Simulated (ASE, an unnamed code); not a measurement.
## Relaxing antifluorite-type Li2S, displaced supercell (96 atoms)

How does antifluorite-type Li2S, displaced supercell (96 atoms) relax, and what do bonds, charges and levels look like afterwards?

Main program and level: unnamed code; Kohn-Sham DFT, LDA, PAW (set soft_2), plane waves.

### 1. Starting point

The cell holds 96 atoms: 32 S and 64 Li. Its edges and angles: a = 11.420 Å, b = 11.420 Å, c = 11.420 Å, α = 90.0°, β = 90.0°, γ = 90.0°. It derives from Li2S (fluorite-type), repeated 2×2×2. Antifluorite-type Li2S (a = 5.71 Å), 2 x 2 x 2 conventional cells; every coordinate displaced by a Gaussian of 0.09 Å.

Before any run, some limits are plain. Sampling is at Γ alone, for a cell whose shortest periodic width is 11 Å.

### 2. Single point at the start

The forces at the start show how far the geometry lies from a minimum of this functional.

The input, input.yaml:

```yaml
crystal:
  lattice:
    - [11.42, 0.0, 0.0]
    - [0.0, 11.42, 0.0]
    - [0.0, 0.0, 11.42]
  atoms:
    - { symbol: S, position: [0.00168, 0.99977, 0.00693] }
    - { symbol: Li, position: [0.12517, 0.12603, 0.12442] }
    - { symbol: Li, position: [0.37773, 0.36316, 0.38227] }
    - { symbol: S, position: [0.98747, 0.24469, 0.26176] }
    [... 86 atom lines left out ...]
    - { symbol: S, position: [0.74526, 0.50294, 0.74538] }
    - { symbol: Li, position: [0.87589, 0.63965, 0.86919] }
    - { symbol: Li, position: [0.6186, 0.85914, 0.60604] }
    - { symbol: S, position: [0.74291, 0.75603, 0.49661] }
    - { symbol: Li, position: [0.86863, 0.87377, 0.62179] }
    - { symbol: Li, position: [0.62759, 0.63225, 0.8645] }
kpoints:
  mp_grid: { grid: [1, 1, 1] }
hamiltonian:
  xc: lda
scf:
  occupations: { method: gaussian, width: 0.025 }
output:
  forces: true
  stress: true
  populations: true
  dos:
    method: { smearing: { sigma: 0.15 } }
    de: 0.1
    projected: { site_lists: { Li: [Li], S: [S] } }
  eigenvalues: true
```

Launch:

```bash
$ dft run input.yaml --threads 4 --pin off --max-ram 8192MiB --backend cpu --events-out ev --progress --plain --runs-dir out
```

It took 8.2 s on 4 threads of Intel Xeon Platinum 8488C (Sapphire Rapids), shared host; peak memory 1.5 GiB; 30 s of CPU time.

The run gave:

- free energy: -40860.3988 eV
- free energy per atom: -425.6292 eV/atom
- SCF cycles: 7
- pressure: -2.016 GPa
- r.m.s. force component: 0.3844 eV/Å
- longest force: 1.776 eV/Å
- Fermi energy: 3.71 eV
- gap (highest filled to lowest empty level): 3.005 eV
- spilling of the projection: 0.01318

The r.m.s. force component of 0.38 eV/Å and the pressure of -2.0 GPa set the starting point.

Length of the force by element:

```csv
element,coordination,atoms,mean length of the force (eV/Å),spread,least,most
Li,all,64,0.431,0.216,0.105,1.17
S,all,32,0.842,0.396,0.0289,1.78
```

### 3. Cell and atoms relaxed

Cell and atoms are freed together, to release stress as well as forces.

input.yaml, the sections that differ from step 2:

```yaml
output:
  forces: true
relax:
  f_tol: 0.05
  max_steps: 200
  cell: {}
# crystal, kpoints, hamiltonian, scf: as in step 2
```

Run time: 28 s. Hardware: 4 threads; peak memory 1.5 GiB.

Relaxation path:

```csv
step,energy less that of the first step (eV),largest force component (eV/Å),pressure (GPa),volume (Å³)
1,0.0000,1.4850,-2.02,1489.36
2,-4.2302,0.7481,-0.20,1396.15
3,-5.0200,0.0199,-0.06,1384.66
4,-5.0222,0.0008,0.00,1382.92
5,-5.0177,0.0008,0.00,1382.92
```

```csv
cell as run,before,after,change
a (Å),11.420,11.141,-2.4 %
b (Å),11.420,11.141,-2.4 %
c (Å),11.420,11.141,-2.4 %
volume (Å³/atom),15.51,14.41,-7.1 %
```

The atoms that moved most (Å, as changes of fractional coordinates times the final cell):

```csv
atom,dx,dy,dz,length
Li93,0.064,0.184,0.200,0.280
Li27,0.218,-0.164,-0.029,0.274
S61,-0.158,-0.172,0.092,0.251
S64,-0.018,-0.002,0.241,0.242
Li54,0.220,-0.089,-0.005,0.237
S76,-0.222,-0.076,-0.007,0.235
Li41,-0.053,-0.045,-0.215,0.226
S79,-0.099,0.198,0.025,0.223
```

The relaxation changed the energy by -52.3 meV/atom, and atoms moved by 0.15 Å r.m.s., 0.28 Å at most.

### 4. Distances and neighbours after relaxation

Bonds before and after, by the cutoffs listed below:

```csv
pair,bonds before,bonds after,mean before (Å),mean after (Å),spread before (Å),spread after (Å)
Li-S,256,256,2.479,2.412,0.128,0.000
```

Density 1.77 g/cm³, 14.41 Å³ an atom.

Pair distribution functions g(r), in bins of 0.2 Å:

```csv
r (Å),total,Li-Li,Li-S,S-S
2.40,5.20,0.00,11.70,0.00
2.60,0.00,0.00,0.00,0.00
2.80,2.98,6.70,0.00,0.00
3.00,0.00,0.00,0.00,0.00
3.20,0.00,0.00,0.00,0.00
3.40,0.00,0.00,0.00,0.00
3.60,0.00,0.00,0.00,0.00
3.80,0.00,0.00,0.00,0.00
4.00,4.46,6.70,0.00,13.40
4.20,0.00,0.00,0.00,0.00
4.40,0.00,0.00,0.00,0.00
4.60,4.29,0.00,9.65,0.00
4.80,1.31,2.96,0.00,0.00
5.00,0.00,0.00,0.00,0.00
5.20,0.00,0.00,0.00,0.00
5.40,0.00,0.00,0.00,0.00
5.60,1.10,1.66,0.00,3.32
5.80,0.00,0.00,0.00,0.00
6.00,2.48,0.00,5.60,0.00
6.20,2.37,5.30,0.00,0.00
6.40,0.00,0.00,0.00,0.00
6.60,0.00,0.00,0.00,0.00
6.80,2.96,4.43,0.00,8.85
7.00,0.00,0.00,0.00,0.00
7.20,2.34,0.00,5.25,0.00
7.40,0.00,0.00,0.00,0.00
7.60,0.00,0.00,0.00,0.00
7.80,1.11,1.67,0.00,3.33
```

Bonds by pair of elements; cutoffs follow the first minimum of g(r), held within bounds set by covalent radii, and pairs that aren't listed don't count as bonded:

```csv
pair A-B,cutoff (Å),bonds,mean length (Å),spread (Å),shortest (Å),B about A,A about B
Li-S,2.83,256,2.41,0,2.41,4,8
```

How many atoms have how many bonded neighbours:

```csv
element,mean,4,8
Li,4,64,0
S,8,0,32
```

Bond angles (no mean is given where the spread exceeds 20°):

```csv
angle,count,mean (°),spread (°)
Li-S-Li,896,-,-
S-Li-S,384,110,0
```

By these cutoffs all Li atoms have 4 and all S atoms have 8 bonded neighbours.

### 5. Single point at the relaxed geometry

The electronic structure is read at the final geometry, in a run of its own.

The input, input.yaml:

```yaml
crystal:
  lattice:
    - [11.14122, -6.0e-05, -7.0e-05]
    - [-6.0e-05, 11.14124, 2.0e-05]
    - [-7.0e-05, 2.0e-05, 11.14119]
  atoms:
    - { symbol: S, position: [0.99929, 0.00072, 0.99907] }
    - { symbol: Li, position: [0.1243, 0.12574, 0.12405] }
    - { symbol: Li, position: [0.37433, 0.37577, 0.3741] }
    - { symbol: S, position: [0.99932, 0.25072, 0.24906] }
    [... 86 atom lines left out ...]
    - { symbol: S, position: [0.74933, 0.50073, 0.74905] }
    - { symbol: Li, position: [0.87431, 0.62574, 0.87405] }
    - { symbol: Li, position: [0.62431, 0.87569, 0.62403] }
    - { symbol: S, position: [0.74931, 0.75069, 0.49905] }
    - { symbol: Li, position: [0.87431, 0.87569, 0.62406] }
    - { symbol: Li, position: [0.62432, 0.62572, 0.87406] }
kpoints:
  mp_grid: { grid: [1, 1, 1] }
hamiltonian:
  xc: lda
scf:
  occupations: { method: gaussian, width: 0.025 }
output:
  forces: true
  stress: true
  populations: true
  dos:
    method: { smearing: { sigma: 0.08 } }
    de: 0.1
    projected: { site_lists: { Li: [Li], S: [S] } }
  eigenvalues: true
  write_density: true
  write_potential: true
  volumetric_format: npy
  elf: true
```

Elapsed: 8.9 s, on 4 threads; peak memory 1.4 GiB; 33 s of CPU time.

The run gave:

```
free energy                                      : -40865.4165 eV
free energy per atom                             : -425.6814 eV/atom
SCF cycles                                       : 7
pressure                                         : 0.0004587 GPa
r.m.s. force component                           : 0.00031 eV/Å
longest force                                    : 0.00102 eV/Å
Fermi energy                                     : 4.201 eV
gap (highest filled to lowest empty level) : 3.11 eV
spilling of the projection                       : 0.01316
```

Löwdin charges by element (they lack the spilled electrons, 0.053 e an atom on average):

```csv
element,coordination,atoms,mean charge (e),spread,least,most
Li,all,64,0.645,0,0.645,0.645
S,all,32,-1.13,0,-1.13,-1.13
```

States in the cell by windows of 1 eV, zero at the Fermi level; the larger projections on atomic orbitals stand beside the total:

```csv
from (eV),to (eV),total,S p,Li s,S s
-18,-13,0.0,0.0,0.0,0.0
-13,-12,63.6,0.0,9.9,53.4
-12,-11,0.5,0.0,0.0,0.4
-11,-5,0.0,0.0,0.0,0.0
-5,-4,30.0,22.9,5.7,0.7
-4,-3,85.2,75.1,7.7,0.5
-3,-2,70.7,67.3,0.9,0.4
-2,-1,6.1,6.0,0.0,0.0
-1,1,0.0,0.0,0.0,0.0
1,2,6.0,0.0,0.0,0.0
2,3,2.1,0.0,1.1,0.9
3,4,23.9,2.0,3.9,1.8
4,5,62.3,0.4,13.2,1.1
```

The curve was stored every 0.100 eV, coarse against its broadening of 0.08 eV, so these counts are rough.

The stored curve holds about 256 of the 384 electrons; the rest, give or take the few that broadening carries across the Fermi level, lie in deeper levels below its range.

The levels nearest the highest filled one (over half full), pooled over k-points and spins:

```csv
level less the highest filled one (eV),occupation
-0.577,2
-0.577,2
-0.577,2
-1.0e-4,2
0,2
0,2
3.11,0
3.11,0
3.11,0
4.40,0
4.71,0
4.71,0
```

Mean Löwdin charges: Li +0.64, S -1.13 e (they miss 1.3 % of the electrons, so they add up to more than the cell's charge).

1 further run on a deliberately doubtful input is not shown.

### 6. Summary of results

```json
{
  "energy change in the relaxation": "-52.27 meV/atom",
  "r.m.s. displacement": "0.149 Å",
  "largest displacement": "0.28 Å",
  "free energy per atom": "-425.6814 eV/atom",
  "density": "1.765 g/cm³",
  "pressure": "0.0004587 GPa",
  "r.m.s. force component": "0.00031 eV/Å",
  "gap (highest filled to lowest empty level)": "3.11 eV",
  "wall time of the 4 DFT runs, those left out included": "47 s"
}
```

What this shows: Relaxation lowers the energy by 52.3 meV/atom and moves atoms by 0.15 Å r.m.s.; the r.m.s. force component goes from 0.38 to 3.1e-4 eV/Å, the pressure goes from -2.0 to 4.6e-4 GPa, and the gap from 3.01 to 3.11 eV. Displacements are taken in the final cell, so they leave out its strain. By the final cutoffs no bond was broken or made. The r.m.s. move is of the size of the random displacements put into the start (0.156 Å r.m.s. in three dimensions). The cell shrank by 7.1 % in volume. From the first step to the last the energy fell by 5.018 eV, and the largest move was 0.28 Å (Li93). The Li-S bonds go from 2.479 Å (spread 0.128) to 2.412 Å (spread 0.000). By these cutoffs all Li atoms have 4 and all S atoms have 8 bonded neighbours. Between filled and empty levels lie 3.11 eV at Γ alone; the mesh holds the band edges only if they fold onto it, so the gap at this level can be narrower or closed, while local or semilocal functionals tend to narrow gaps against experiment.

[Logs are printed without paths, hosts, clocks, repeated set-up lines and the standing remarks that a program may print on its own settings, such as how far it seeks lower states.]

[Hosts, paths, dates, database ids (printed as entryN), source tags and the programs' standing remarks are cut or masked in the printed files.]
